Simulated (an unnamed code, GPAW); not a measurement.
## Sn chain with one Li atom in line: current against bias, fitted and tested on a withheld row

System: Sn chain with one Li atom in line, 12 Sn and 1 Li in the cell. Cell as run: a = 9.000, b = 9.000, c = 35.774 Å, angles 90.0, 90.0, 90.0°, 13 atoms.

Method: unnamed-code plane waves; relaxation of the junction with the lead ends held; GPAW LCAO, PAW setups; Landauer transmission from Green's functions with principal layers (ASE), zero bias (GPAW 26.7.0). Settings shared by all rows: DZP basis, PBE, grid spacing 0.2 Å, smearing width 0.1 eV, energies (-2, 2, 0.025) eV, broadening 0.0001 eV, 1×1×2 SCF mesh, 14 k-points along the leads, period 8.25 Å, temperature 300 K. The run had no spin polarisation, so a magnetic state, which chains and small molecules with open shells often have, wasn't tested. Spin-orbit coupling is left out, which matters for the heavy atoms here. The currents use the zero-bias T(E) throughout, which holds only while the bias is small against the distance to the nearest feature.

Current through one cell, from the zero-bias transmission. not self-consistent under bias; the bias window is split evenly.

The table, with one value held back:

| bias (V) | current (μA) |
| --- | --- |
| 0.1 | 0.45 |
| 0.2 | 0.89 |
| 0.5 | 2.28 |
| 1 | 4.66 |
| 1.5 | ? |
| 2 | 13.20 |

Fit the rows given and predict the current at bias = 1.5 V.

**Law.** With a transmission fixed at zero bias and a window split evenly, the current is odd in the bias: the first term is the conductance and the next ones follow the change of the transmission across the window. In symbols, I = c1 V + c3 V³ + c5 V⁵, with current in μA.

**Fit.** Least squares on 5 rows gives c1 = 4.5323, c3 = -2.5645e-4 and c5 = 0.12929.

```
bias (V)  computed     fit  computed − fit
     0.1      0.45   0.453          -0.003
     0.2      0.89   0.906          -0.016
     0.5      2.28   2.270           0.010
       1      4.66   4.661          -0.001
       2     13.20  13.200           0.000
```

In this fit the linear term is a conductance of 0.0585 G₀ (G₀ = 77.48 μS).

**Prediction.** At bias = 1.5 V the law predicts 7.779 μA. The computed value is 7.00 μA, 0.779 below the prediction (10.0 % of it). The row lies between fitted rows, so this is an interpolation. The miss is 89 times the rms residual of the fit, 0.009.

So the prediction fails: the law follows the fitted rows but not this one.

Run time: 56 s on 1 thread of Intel Xeon 6975P-C (Granite Rapids), shared host (GPAW, transmission, PBE, LCAO, LiSn12, 13 atoms, k-mesh 1×1×2, basis dzp, transverse mesh 1×1).

[Logs are printed without paths, hosts, clocks, repeated set-up lines and the standing remarks that a program may print on its own settings, such as how far it seeks lower states.]

[Hosts, paths, dates, database ids (printed as entryN), source tags and the programs' standing remarks are cut or masked in the printed files.]
